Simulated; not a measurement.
# Calculated records

### Simulated STM of Fe(100)-c(2x2)-As, top site

The cell holds 11 atoms: 10 Fe and 1 As. Its edges and angles: a = 4.059 Å, b = 4.059 Å, c = 25.300 Å, α = 90.0°, β = 90.0°, γ = 90.0°. Vacuum lies along c.

```
method                                                              : plane-wave DFT, LDA, built-in PAW; Tersoff-Hamann images (and 1 further level or step)
program                                                             : unnamed code
settings of one run                                                 : cutoff 420 eV, 16×16×1 k-mesh, Fermi-Dirac occupations, smearing width 0.05 eV, collinear spin, surface Fe(100)-c(2x2)-As, top site, biases (-0.2, -0.7, -1.5, 0.2, 0.7, 1.5) V, heights (3, 5) Å, PAW set soft 2, starting moments 2.5 2.5 2.5 2.5 2.5 2.5 2.5 2.5 2.5 2.5 0 μB
cost                                                                : 4 runs, 32 min in all on 4 threads of Arm Neoverse V1, shared host (the runs of this entry)
notes                                                               : The run is spin-polarised, with a total moment of 22.03 μB a cell (absolute 22.97). The program’s warnings: moment headroom below auto and xc potential rough in thin density. The in-plane cell was held at the value typed in, not relaxed. Spin-orbit coupling is left out.
work function                                                       : 5.08 eV
filled states, sample bias -0.2 V, setpoint the mean density at 3 Å : corrugation 0.75 Å, highest over As
filled states, sample bias -0.2 V, setpoint the mean density at 5 Å : corrugation 0.38 Å, highest over As
filled states, sample bias -0.7 V, setpoint the mean density at 3 Å : corrugation 0.65 Å, highest over As
filled states, sample bias -0.7 V, setpoint the mean density at 5 Å : corrugation 0.28 Å, highest over As
filled states, sample bias -1.5 V, setpoint the mean density at 3 Å : corrugation 0.83 Å, highest over As
filled states, sample bias -1.5 V, setpoint the mean density at 5 Å : corrugation 0.37 Å, highest over As
empty states, sample bias +0.2 V, setpoint the mean density at 3 Å  : corrugation 0.060 Å, highest 1.3 Å off the nearest upper atom (As)
empty states, sample bias +0.2 V, setpoint the mean density at 5 Å  : corrugation 0.24 Å, highest over Fe
empty states, sample bias +0.7 V, setpoint the mean density at 3 Å  : corrugation 0.15 Å, highest over As
empty states, sample bias +0.7 V, setpoint the mean density at 5 Å  : corrugation 0.045 Å, highest over Fe
empty states, sample bias +1.5 V, setpoint the mean density at 3 Å  : corrugation 0.45 Å, highest over As
empty states, sample bias +1.5 V, setpoint the mean density at 5 Å  : corrugation 0.15 Å, highest over As
```

The bright spots lie over As in the filled states and over a site between the upper atoms or, by bias and height, over Fe or, by bias and height, over As in the empty states, with corrugations from 0.045 to 0.83 Å. Between 3 and 5 Å the density falls as exp(−2κz) with κ from 1.17 to 1.46 Å⁻¹, so the current drops by a factor of 10 to 19 per ångström.

[Logs are printed without paths, hosts, clocks, repeated set-up lines and the standing remarks that a program may print on its own settings, such as how far it seeks lower states.]

[Hosts, paths, dates, database ids (printed as entryN), source tags and the programs' standing remarks are cut or masked in the printed files.]
